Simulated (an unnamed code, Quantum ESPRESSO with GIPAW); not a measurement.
# 29Si and 7Li NMR of a model of thiosilicate glass

Which local units give which NMR lines? A small periodic model is made and every site computed. The system is a thiosilicate glass of 24 atoms, Si4Li8S12.

### Step 1. Electric field gradients

Nuclei with spin above ½ feel the field gradient, which sets the width and offset of their lines. It is a ground-state property, so one SCF run gives it.

This step: DFT, PBE, plane waves, default PAW files, scalar-relativistic, field gradients, on the relaxed atoms.

Input file input.yaml:

```yaml
crystal:
  lattice:
    - [7.32322278, -0.31422894, -0.38845986]
    - [-0.31422894, 8.61015231, -0.29495372]
    - [-0.38845986, -0.29495372, 6.94085342]
  atoms:
    - { symbol: Si, position: [0.92329268, 0.74737497, 0.74321467] }
    - { symbol: Si, position: [0.94592453, 0.36093524, 0.28715046] }
    - { symbol: Si, position: [0.29292768, 0.29694287, 0.72260414] }
    - { symbol: Si, position: [0.2525083, 0.65825778, 0.07451935] }
    - { symbol: Li, position: [0.54901631, 0.99050206, 0.9707973] }
    - { symbol: Li, position: [0.41797612, 0.93758149, 0.50173427] }
    - { symbol: Li, position: [0.76166329, 0.24323195, 0.75779607] }
    - { symbol: Li, position: [0.69117672, 0.64926128, 0.02413184] }
    - { symbol: Li, position: [0.92019565, 0.97070375, 0.37211989] }
    - { symbol: Li, position: [0.03333191, 0.03761061, -0.13714022] }
    - { symbol: Li, position: [0.48762551, 0.3296031, 0.21505339] }
    - { symbol: Li, position: [0.57750324, 0.54328545, 0.56610561] }
    - { symbol: S, position: [0.31517647, 0.16625023, 0.96158312] }
    - { symbol: S, position: [0.48712056, 0.23584214, 0.53547492] }
    - { symbol: S, position: [0.11980559, 0.83186725, 0.5743779] }
    - { symbol: S, position: [0.48526288, 0.80369156, 0.1966869] }
    - { symbol: S, position: [0.33883103, 0.54957127, 0.8049805] }
    - { symbol: S, position: [0.74920768, 0.52014121, 0.29828154] }
    - { symbol: S, position: [0.84355582, 0.16391339, 0.0949328] }
    - { symbol: S, position: [0.70527155, -0.10222227, 0.70121269] }
    - { symbol: S, position: [0.02088158, 0.23615083, 0.55245654] }
    - { symbol: S, position: [0.83776864, 0.51943241, 0.78516875] }
    - { symbol: S, position: [0.03268955, 0.81134425, 1.05510215] }
    - { symbol: S, position: [0.21747568, 0.48251419, 0.27439642] }
  symmetry: { detect: false }
kpoints:
  mp_grid: { grid: [2, 2, 2] }
scf:
  occupations: { method: fixed }
hamiltonian:
  xc: pbe
  pseudopotentials: { kind: paw, frozen_core: stored }
output:
  forces: true
  stress: true
  efg: { quadrupole_moments_barn: { Li: -0.0401, S: -0.0694 } }
```

Command:

```bash
$ dft run input.yaml --threads 2 --pin off --max-ram 5120MiB --backend cpu --events-out ev --progress --plain --runs-dir out
```

The program printed:

```text
[... set-up, SCF cycles and energies left out ...]
--- PAW observables at the nuclei: V_zz in 10²¹ V/m², potentials from the cell's mean, atoms counted from 1 ---
  atom   1  Si V_zz =    +3.955712   η = 0.9776   by run symmetry: not_imposed
            electrostatic potential = -1354.658383 V   contact ρ = none
  atom   2  Si V_zz =    +3.614523   η = 0.8553   by run symmetry: not_imposed
            electrostatic potential = -1354.225269 V   contact ρ = none
  atom   3  Si V_zz =    -2.849065   η = 0.8594   by run symmetry: not_imposed
            electrostatic potential = -1354.257790 V   contact ρ = none
  atom   4  Si V_zz =    +1.986862   η = 0.6205   by run symmetry: not_imposed
            electrostatic potential = -1353.971793 V   contact ρ = none
  atom   5  Li V_zz =    +0.134380   η = 0.4085   by run symmetry: not_imposed   C_q = -0.1303 MHz
            electrostatic potential = -166.785868 V   contact ρ = none
  atom   6  Li V_zz =    +0.064350   η = 0.7237   by run symmetry: not_imposed   C_q = -0.0624 MHz
            electrostatic potential = -166.376833 V   contact ρ = none
  atom   7  Li V_zz =    -0.112558   η = 0.8209   by run symmetry: not_imposed   C_q = +0.1091 MHz
            electrostatic potential = -166.584931 V   contact ρ = none
  atom   8  Li V_zz =    -0.184764   η = 0.9579   by run symmetry: not_imposed   C_q = +0.1792 MHz
            electrostatic potential = -167.105334 V   contact ρ = none
  atom   9  Li V_zz =    -0.203455   η = 0.4886   by run symmetry: not_imposed   C_q = +0.1973 MHz
            electrostatic potential = -166.148915 V   contact ρ = none
  atom  10  Li V_zz =    +0.149810   η = 0.1989   by run symmetry: not_imposed   C_q = -0.1453 MHz
            electrostatic potential = -166.766102 V   contact ρ = none
  atom  11  Li V_zz =    -0.161369   η = 0.8084   by run symmetry: not_imposed   C_q = +0.1565 MHz
            electrostatic potential = -166.910736 V   contact ρ = none
  atom  12  Li V_zz =    +0.113140   η = 0.2333   by run symmetry: not_imposed   C_q = -0.1097 MHz
            electrostatic potential = -166.516441 V   contact ρ = none
  atom  13  S  V_zz =   +12.952686   η = 0.2531   by run symmetry: not_imposed   C_q = -21.7357 MHz
            electrostatic potential = -1631.190045 V   contact ρ = none
  atom  14  S  V_zz =   +12.101195   η = 0.2560   by run symmetry: not_imposed   C_q = -20.3068 MHz
            electrostatic potential = -1630.962224 V   contact ρ = none
  atom  15  S  V_zz =   +12.711701   η = 0.1854   by run symmetry: not_imposed   C_q = -21.3313 MHz
            electrostatic potential = -1631.498242 V   contact ρ = none
  atom  16  S  V_zz =   +12.404358   η = 0.2787   by run symmetry: not_imposed   C_q = -20.8156 MHz
            electrostatic potential = -1630.941759 V   contact ρ = none
  atom  17  S  V_zz =   +13.969726   η = 0.9073   by run symmetry: not_imposed   C_q = -23.4424 MHz
            electrostatic potential = -1630.059821 V   contact ρ = none
  atom  18  S  V_zz =   +13.445909   η = 0.1130   by run symmetry: not_imposed   C_q = -22.5634 MHz
            electrostatic potential = -1631.354658 V   contact ρ = none
  atom  19  S  V_zz =   +12.117058   η = 0.4009   by run symmetry: not_imposed   C_q = -20.3334 MHz
            electrostatic potential = -1630.888836 V   contact ρ = none
  atom  20  S  V_zz =   +10.421176   η = 0.1900   by run symmetry: not_imposed   C_q = -17.4876 MHz
            electrostatic potential = -1630.984513 V   contact ρ = none
  atom  21  S  V_zz =   -14.030870   η = 0.8346   by run symmetry: not_imposed   C_q = +23.5450 MHz
            electrostatic potential = -1630.112931 V   contact ρ = none
  atom  22  S  V_zz =   +12.960915   η = 0.3812   by run symmetry: not_imposed   C_q = -21.7495 MHz
            electrostatic potential = -1631.622968 V   contact ρ = none
  atom  23  S  V_zz =   -14.200532   η = 0.6630   by run symmetry: not_imposed   C_q = +23.8297 MHz
            electrostatic potential = -1630.317206 V   contact ρ = none
  atom  24  S  V_zz =   -14.449539   η = 0.8335   by run symmetry: not_imposed   C_q = +24.2475 MHz
            electrostatic potential = -1630.110612 V   contact ρ = none
```

Run time: 8 s. Hardware: 2 threads of Intel Xeon at 2.30GHz, shared host; peak memory 0.83 GiB; 12 s of CPU time.

The largest coupling is 24.2 MHz, on S24 (bridging Si-S-Si).

### Step 2. The SCF step for GIPAW

gipaw.x reads the ground state of pw.x, so the SCF is repeated there with files that carry the core reconstruction and a tight threshold. One k-point at (¼, ¼, ¼) stands for the zone, which converges faster than Γ at the same cost.

A patched development version of Quantum ESPRESSO. The PAW files were made with ld1.x from the pslibrary 1.0.0 recipes, with GIPAW reconstruction switched on.

Input file scf.in:

```
&control
  calculation = 'scf'
  prefix = 'x'
  outdir = './tmp/'
  pseudo_dir = './'
/
&system
  ibrav = 0
  nat = 24
  ntyp = 3
  ecutwfc = 50
  ecutrho = 330
  nbnd = 56
  nosym = .true.
/
&electrons
  conv_thr = 1.0d-09
  mixing_beta = 0.7
  electron_maxstep = 100
/
ATOMIC_SPECIES
  Si 28.085 Si.pbe-n-kjpaw_psl.1.0.0-gipaw.UPF
  Li 6.940 Li.pbe-sl-kjpaw_psl.1.0.0-gipaw.UPF
  S 32.060 S.pbe-n-kjpaw_psl.1.0.0-gipaw.UPF
CELL_PARAMETERS angstrom
  7.32322278 -0.31422894 -0.38845986
  -0.31422894 8.61015231 -0.29495372
  -0.38845986 -0.29495372 6.94085342
ATOMIC_POSITIONS crystal
  Si 0.92329268 0.74737497 0.74321467
  Si 0.94592453 0.36093524 0.28715046
  Si 0.29292768 0.29694287 0.72260414
  Si 0.25250830 0.65825778 0.07451935
  Li 0.54901631 0.99050206 0.97079730
  Li 0.41797612 0.93758149 0.50173427
  Li 0.76166329 0.24323195 0.75779607
  Li 0.69117672 0.64926128 0.02413184
  Li 0.92019565 0.97070375 0.37211989
  Li 0.03333191 0.03761061 -0.13714022
  Li 0.48762551 0.32960310 0.21505339
  Li 0.57750324 0.54328545 0.56610561
  S 0.31517647 0.16625023 0.96158312
  S 0.48712056 0.23584214 0.53547492
  S 0.11980559 0.83186725 0.57437790
  S 0.48526288 0.80369156 0.19668690
  S 0.33883103 0.54957127 0.80498050
  S 0.74920768 0.52014121 0.29828154
  S 0.84355582 0.16391339 0.09493280
  S 0.70527155 -0.10222227 0.70121269
  S 0.02088158 0.23615083 0.55245654
  S 0.83776864 0.51943241 0.78516875
  S 0.03268955 0.81134425 1.05510215
  S 0.21747568 0.48251419 0.27439642
K_POINTS crystal
  1
  0.25 0.25 0.25 1
```

Command:

```bash
$ mpirun -np 8 pw.x -in scf.in > scf.out
```

The program printed:

```text
bravais-lattice index     =            0
     lattice parameter (alat)  =      13.8711  a.u.
     unit-cell volume          =    2935.2237 (a.u.)^3
     number of atoms/cell      =           24
     number of atomic types    =            3
     number of electrons       =       112.00
     number of Kohn-Sham states=           56
     kinetic-energy cutoff     =      50.0000  Ry
     charge density cutoff     =     330.0000  Ry
     scf convergence threshold =      1.0E-09
     mixing beta               =       0.7000
     number of iterations used =            8  plain     mixing
     Exchange-correlation= SLA-PW-PBX-PBC
                           (   1   4   3   4   0   0   0)
[...]
Si                4.00    28.08500     Si( 1.00)
     Li                3.00     6.94000     Li( 1.00)
     S                 6.00    32.06000     S ( 1.00)

     No symmetry found
[...]
number of k points=     1
[...]
Dense  grid:   297081 G-vectors     FFT dimensions: (  81,  96,  80)

     Smooth grid:   140221 G-vectors     FFT dimensions: (  64,  75,  60)

     Initial potential from superposition of free atoms

     starting charge     111.9605, renormalised to     112.0000
     Starting wfcs are  104 randomized atomic wfcs

     Self-consistent Calculation

     iteration #  1     ecut=    50.00 Ry     beta= 0.70
     Davidson diagonalization with overlap
     ethr =  1.00E-02,  avg # of iterations =  2.0

     total energy              =   -1103.81815605 Ry
     estimated scf accuracy    <       1.20399552 Ry

     iteration #  2     ecut=    50.00 Ry     beta= 0.70
     Davidson diagonalization with overlap
     ethr =  1.07E-03,  avg # of iterations =  3.0

     total energy              =   -1104.14448642 Ry
     estimated scf accuracy    <       1.24003412 Ry

     iteration #  3     ecut=    50.00 Ry     beta= 0.70
     Davidson diagonalization with overlap
     ethr =  1.07E-03,  avg # of iterations =  2.0

     total energy              =   -1104.36740919 Ry
     estimated scf accuracy    <       0.05244500 Ry

     iteration #  4     ecut=    50.00 Ry     beta= 0.70
     Davidson diagonalization with overlap
     ethr =  4.68E-05,  avg # of iterations =  6.0

     total energy              =   -1104.41112883 Ry
     estimated scf accuracy    <       0.01912226 Ry

     iteration #  5     ecut=    50.00 Ry     beta= 0.70
     Davidson diagonalization with overlap
     ethr =  1.71E-05,  avg # of iterations =  4.0

     total energy              =   -1104.41370033 Ry
     estimated scf accuracy    <       0.00437155 Ry

     iteration #  6     ecut=    50.00 Ry     beta= 0.70
     Davidson diagonalization with overlap
     ethr =  3.90E-06,  avg # of iterations =  5.0

     total energy              =   -1104.41621997 Ry
     estimated scf accuracy    <       0.00036401 Ry

[...]
total energy              =   -1104.41647876 Ry
[...]
iteration # 13     ecut=    50.00 Ry     beta= 0.70
     Davidson diagonalization with overlap
     ethr =  3.88E-11,  avg # of iterations =  5.0

     total energy              =   -1104.41647878 Ry
     estimated scf accuracy    <          4.7E-09 Ry

     iteration # 14     ecut=    50.00 Ry     beta= 0.70
     Davidson diagonalization with overlap
     ethr =  4.16E-12,  avg # of iterations =  7.0

     total energy              =   -1104.41647878 Ry
     estimated scf accuracy    <          8.8E-09 Ry

     iteration # 15     ecut=    50.00 Ry     beta= 0.70
     Davidson diagonalization with overlap
     ethr =  4.16E-12,  avg # of iterations =  3.0

     End of self-consistent calculation
     [one-electron energies left out]

!    total energy              =   -1104.41647878 Ry
     total all-electron energy =    -12023.013396 Ry
     estimated scf accuracy    <          1.1E-10 Ry

     The total energy is the sum of the following terms:
     one-electron contribution =     -70.73152537 Ry
     hartree contribution      =      72.94292330 Ry
     xc contribution           =    -115.82329359 Ry
     ewald contribution        =    -295.57422892 Ry
     one-center paw contrib.   =    -695.23035420 Ry

     convergence has been achieved in  15 iterations
[...]
JOB DONE.
```

(Part 1 of 2 ends here.)

[Banner, clock, file and message-heading lines were taken out of the pw.x and gipaw.x logs.]

[Logs are printed without paths, hosts, clocks, repeated set-up lines and the standing remarks that a program may print on its own settings, such as how far it seeks lower states.]

[Hosts, paths, dates, database ids (printed as entryN), source tags and the programs' standing remarks are cut or masked in the printed files.]

[Where a shifted k mesh is named, it is that of the shielding runs; field gradients and relaxations by the unnamed code can have run on the unshifted mesh.]

[This study's Quantum ESPRESSO runs used a patched development version (8.0dev).]
